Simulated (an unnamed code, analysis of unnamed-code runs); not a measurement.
**Na4FeO3 (Cc): does an added hole stay on O?**

Aim: the energy barrier that a trapped hole meets when it moves from one O atom to another one nearby in Na4FeO3 (Cc). The model is a cell of 64 host atoms.

Main program and level: unnamed code; plane-wave PAW DFT, PBEsol+U; relaxation of all atoms of a supercell at fixed charge in a uniform background; PAW set soft_1.

## (1) The structure

The cell holds 64 atoms: 32 Na, 8 Fe and 24 O. Its edges and angles: a = 10.007 Å, b = 10.728 Å, c = 12.385 Å, α = 50.7°, β = 91.1°, γ = 73.3°. It derives from Na4FeO3 (space group Cc). Nearest the centre at fractional (0.523, 0.296, 0.496): Na32 at 1.65 Å, O63 at 1.67 Å, O42 at 1.67 Å, Na13 at 1.80 Å, Na8 at 1.82 Å, Fe36 at 3.03 Å, Na26 at 3.07 Å, Na3 at 3.15 Å.

Hubbard terms: Fe d 4.5 eV, O p 7.0 eV. They were chosen, not fitted, to curb self-interaction in the shells named, the trial site's among them. The two sites are O42 and O63. The cell's shortest repeat is 10.0 Å. The host's moments were started antiferromagnetic in the unit cell, high spin.

## (2) The cell without the carrier

The neutral cell is relaxed first, from small random displacements, so that bond lengths and moments with the carrier can be set beside those of a relaxed cell without it.

neutral.relax/input.yaml

```yaml
crystal:
  lattice:
    - [-3.31462806, 5.78070248, 7.46584348]
    - [7.63824874, -2.0e-08, 7.53345747]
    - [10.9528768, 5.78070252, 0.06761395]
  atoms:
    - { symbol: Na, position: [0.33524, 0.610062, 0.50257] }
    - { symbol: Na, position: [0.33524, 0.610062, 1.00257] }
    - { symbol: Na, position: [0.83524, 0.110062, 0.50257] }
    - { symbol: Na, position: [0.83524, 0.110062, 1.00257] }
    - { symbol: Na, position: [0.15322, 0.880371, 0.004351] }
    - { symbol: Na, position: [0.15322, 0.880371, 0.504351] }
    - { symbol: Na, position: [0.65322, 0.380371, 0.004351] }
    - { symbol: Na, position: [0.65322, 0.380371, 0.504351] }
    - { symbol: Na, position: [0.24743, 0.197872, 0.41476] }
    - { symbol: Na, position: [0.24743, 0.197872, 0.91476] }
    - { symbol: Na, position: [0.74743, 0.697872, 0.41476] }
    - { symbol: Na, position: [0.74743, 0.697872, 0.91476] }
    - { symbol: Na, position: [0.375779, 0.472174, 0.334363] }
    - { symbol: Na, position: [0.375779, 0.472174, 0.834363] }
    - { symbol: Na, position: [0.875779, 0.972174, 0.334363] }
    - { symbol: Na, position: [0.875779, 0.972174, 0.834363] }
    - { symbol: Na, position: [0.415637, 0.932316, 0.374221] }
    - { symbol: Na, position: [0.415637, 0.932316, 0.874221] }
    - { symbol: Na, position: [0.915637, 0.432316, 0.374221] }
    - { symbol: Na, position: [0.915637, 0.432316, 0.874221] }
    - { symbol: Na, position: [0.131923, 0.999702, 0.20876] }
    - { symbol: Na, position: [0.131923, 0.999702, 0.70876] }
    - { symbol: Na, position: [0.631923, 0.499702, 0.20876] }
    - { symbol: Na, position: [0.631923, 0.499702, 0.70876] }
    - { symbol: Na, position: [0.245649, 0.287941, 0.09678] }
    - { symbol: Na, position: [0.245649, 0.287941, 0.59678] }
    - { symbol: Na, position: [0.745649, 0.787941, 0.09678] }
    - { symbol: Na, position: [0.745649, 0.787941, 0.59678] }
    - { symbol: Na, position: [0.04124, 0.590385, 0.118077] }
    - { symbol: Na, position: [0.04124, 0.590385, 0.618077] }
    - { symbol: Na, position: [0.54124, 0.090385, 0.118077] }
    - { symbol: Na, position: [0.54124, 0.090385, 0.618077] }
    - { symbol: Fe, position: [0.060445, 0.686947, 0.291913], spin: 4.0 }
    - { symbol: Fe, position: [0.060445, 0.686947, 0.791913], spin: 4.0 }
    - { symbol: Fe, position: [0.560445, 0.186947, 0.291913], spin: 4.0 }
    - { symbol: Fe, position: [0.560445, 0.186947, 0.791913], spin: 4.0 }
    - { symbol: Fe, position: [0.458087, 0.789305, 0.189555], spin: -4.0 }
    - { symbol: Fe, position: [0.458087, 0.789305, 0.689555], spin: -4.0 }
    - { symbol: Fe, position: [0.958087, 0.289305, 0.189555], spin: -4.0 }
    - { symbol: Fe, position: [0.958087, 0.289305, 0.689555], spin: -4.0 }
    - { symbol: O, position: [0.454871, 0.34071, 0.094985] }
    - { symbol: O, position: [0.454871, 0.34071, 0.594985] }
    - { symbol: O, position: [0.954871, 0.84071, 0.094985] }
    - { symbol: O, position: [0.954871, 0.84071, 0.594985] }
    - { symbol: O, position: [0.146585, 0.460358, 0.354552] }
    - { symbol: O, position: [0.146585, 0.460358, 0.854552] }
    - { symbol: O, position: [0.646585, 0.960358, 0.354552] }
    - { symbol: O, position: [0.646585, 0.960358, 0.854552] }
    - { symbol: O, position: [0.395448, 0.711495, 0.103415] }
    - { symbol: O, position: [0.395448, 0.711495, 0.603415] }
    - { symbol: O, position: [0.895448, 0.211495, 0.103415] }
    - { symbol: O, position: [0.895448, 0.211495, 0.603415] }
    - { symbol: O, position: [0.155015, 0.140566, 0.295129] }
    - { symbol: O, position: [0.155015, 0.140566, 0.795129] }
    - { symbol: O, position: [0.655015, 0.640566, 0.295129] }
    - { symbol: O, position: [0.655015, 0.640566, 0.795129] }
    - { symbol: O, position: [0.352449, 0.990657, 0.158162] }
    - { symbol: O, position: [0.352449, 0.990657, 0.658162] }
    - { symbol: O, position: [0.852449, 0.490657, 0.158162] }
    - { symbol: O, position: [0.852449, 0.490657, 0.658162] }
    - { symbol: O, position: [0.091838, 0.751269, 0.397551] }
    - { symbol: O, position: [0.091838, 0.751269, 0.897551] }
    - { symbol: O, position: [0.591838, 0.251269, 0.397551] }
    - { symbol: O, position: [0.591838, 0.251269, 0.897551] }
basis:
  ecutwfc: 420
  xc_grid: 2
hamiltonian:
  xc: pbesol
  hubbard:
    sites: [{ species: Fe, l: d, u_eff: 4.5 }, { species: O, l: p, u_eff: 7.0 }]
    projectors: ortho-atomic
  pseudopotentials: { kind: paw, paw: { folder: soft_1 }, xc_functional: pbe }
kpoints:
  mp_grid: { grid: [1, 1, 1] }
magnetization:
  spin_polarized: true
  initial_magnetization: 0
  spin_locking: { lock_magnetization: hard }
scf:
  occupations: { method: fermi_dirac, width: 0.01 }
  max_iter: 120
  lower_state_search: "off"
output:
  forces: true
relax:
  f_tol: 0.02
  max_steps: 70
  random_displacement: { amplitude: 0.04, seed: 8945 }
checkpoint:
  write: "../neutral.relax.run"
  compress: false
  write_wavefunctions: true
  write_every: 100000
```

Started as:

```console
$ dft run input.yaml --threads 4 --pin off --max-ram 17899MiB --backend cpu --events-out ev --progress --plain --runs-dir out
```

Numbers of over 12 decimals in the logs are rounded to 6 here.

The program printed:

```text
[... repeated set-up lines and file paths are left out, and long positions are rounded to six places ...]
Engine: dft, aarch64-unknown-linux-gnu
Pseudopotentials: kind: paw
Pseudopotential: Na, paw, valence charge 9, recommended cutoff 420 eV (normal), soft_1/Na.paw
Pseudopotential: Fe, paw, valence charge 16, recommended cutoff 420 eV (normal), soft_1/Fe.paw
Pseudopotential: O, paw, valence charge 6, recommended cutoff 420 eV (normal), soft_1/O.paw
Functional definition: PBEsol
  exchange = pbesol_x
  correlation = pbesol_c
Crystal: 64 atoms, lattice volume = 947.996 Å³
Basis set: ecut = 420 eV, 18505 PW (Γ), exchange–correlation on 144×144×180 points (8 copies of the dense FFT grid, shifted against one another)
Bands: 344, of which v1, the nominal top of the filled ones, is band 280 counted from 1 (279 counted from 0)
Symmetry: 1 space group operations
k-points: 1
Non-local potential: Na, projectors of the file, l = 0: 3, l = 1: 2, l = 2: 1
Non-local potential: Fe, projectors of the file, l = 0: 3, l = 1: 2, l = 2: 3, l = 3: 1
Non-local potential: O, projectors of the file, l = 0: 2, l = 1: 2, l = 2: 1
PAW form: soft (Blöchl's): semilocal exchange-correlation on the pseudo side does not see the compensation charge
PAW frozen core: Na, regenerated for the run's functional, and the local potential with it (the file was generated under x = pbe(κ = 0.804, μ = 0.219515), c = pbe(β = 0.066725))
PAW frozen core: Fe, regenerated for the run's functional, and the local potential with it (the file was generated under x = pbe(κ = 0.804, μ = 0.219515), c = pbe(β = 0.066725))
[...]
[... 3 atoms left out ...]
  atom  36  Fe     0.00602109     0.00222691     0.00033054
  [... 5 atoms left out ...]
  atom  42  O      0.01017766     0.01045007     0.00686021
  [... 5 atoms left out ...]
  atom  48  O     -0.00146677    -0.00073297    -0.00230004
[...]
atom  63  O     -0.00440815     0.00548642     0.00897213
  [... 1 atom left out ...]
  max |Σ_I F_I| component: 1.37e-4 eV/Å
--- Band table (eV) ---
  k-point 0 ↑: bands = ["-84.4013", "-84.4007", "-84.3994", "-84.3993", [... 336 left out ...] "12.5039", "12.5791", "12.7223", "12.8222"]
  k-point 0 ↓: bands = ["-84.4015", "-84.3999", "-84.3995", "-84.3983", [... 336 left out ...] "12.5024", "12.5785", "12.7227", "12.8211"]
Occupation matrices written to <dir>
--- Relaxed structure (4 steps of the walk, 4 accepted, 0 SCFs on fresh bases) ---
  F+E_penalty+E_count = -96239.18380699 eV   max|allowed force component| = 1.445e-2 eV/Å
  atoms:
    - { symbol: Na, position: [0.332640, 0.602940, 0.513565] }
    - { symbol: Na, position: [0.333042, 0.602814, 1.013688] }
    - { symbol: Na, position: [0.832948, 0.102882, 0.513562] }
[...]
- { symbol: Na, position: [0.652320, 0.380295, 0.497296] }
[...]
- { symbol: Na, position: [0.378374, 0.466546, 0.339507] }
[...]
- { symbol: Na, position: [0.632754, 0.502937, 0.209892] }
[...]
- { symbol: Na, position: [0.251652, 0.280615, 0.596937] }
[...]
- { symbol: Na, position: [0.539114, 0.096377, 0.616444] }
    [... 3 atoms left out ...]
    - { symbol: Fe, position: [0.563186, 0.187649, 0.790836] }
    [... 5 atoms left out ...]
    - { symbol: O, position: [0.456243, 0.343074, 0.593145] }
    [... 5 atoms left out ...]
    - { symbol: O, position: [0.646079, 0.959919, 0.855414] }
    [... 14 atoms left out ...]
    - { symbol: O, position: [0.594246, 0.253148, 0.396387] }
    [... 1 atom left out ...]
[key lines of the parts left out:]
SCF converged after 6 iterations
Magnetization: 0.0000 μB (280.0000 up, 280.0000 down)
Free energy (F): -96239.183807 eV
Fermi energy:    4.626157 (↑ 4.626231, ↓ 4.626081) eV
```

The job ended after 78 s (4 threads of Arm Neoverse V2, shared host; peak memory 2.1 GiB; 5.1 min of CPU time).

The largest displacement from an ideal site is 0.116 Å.

[end of part 1 of 2]

[Logs are printed without paths, hosts, clocks, repeated set-up lines and the standing remarks that a program may print on its own settings, such as how far it seeks lower states.]

[Hosts, paths, dates, database ids (printed as entryN), source tags and the programs' standing remarks are cut or masked in the printed files.]
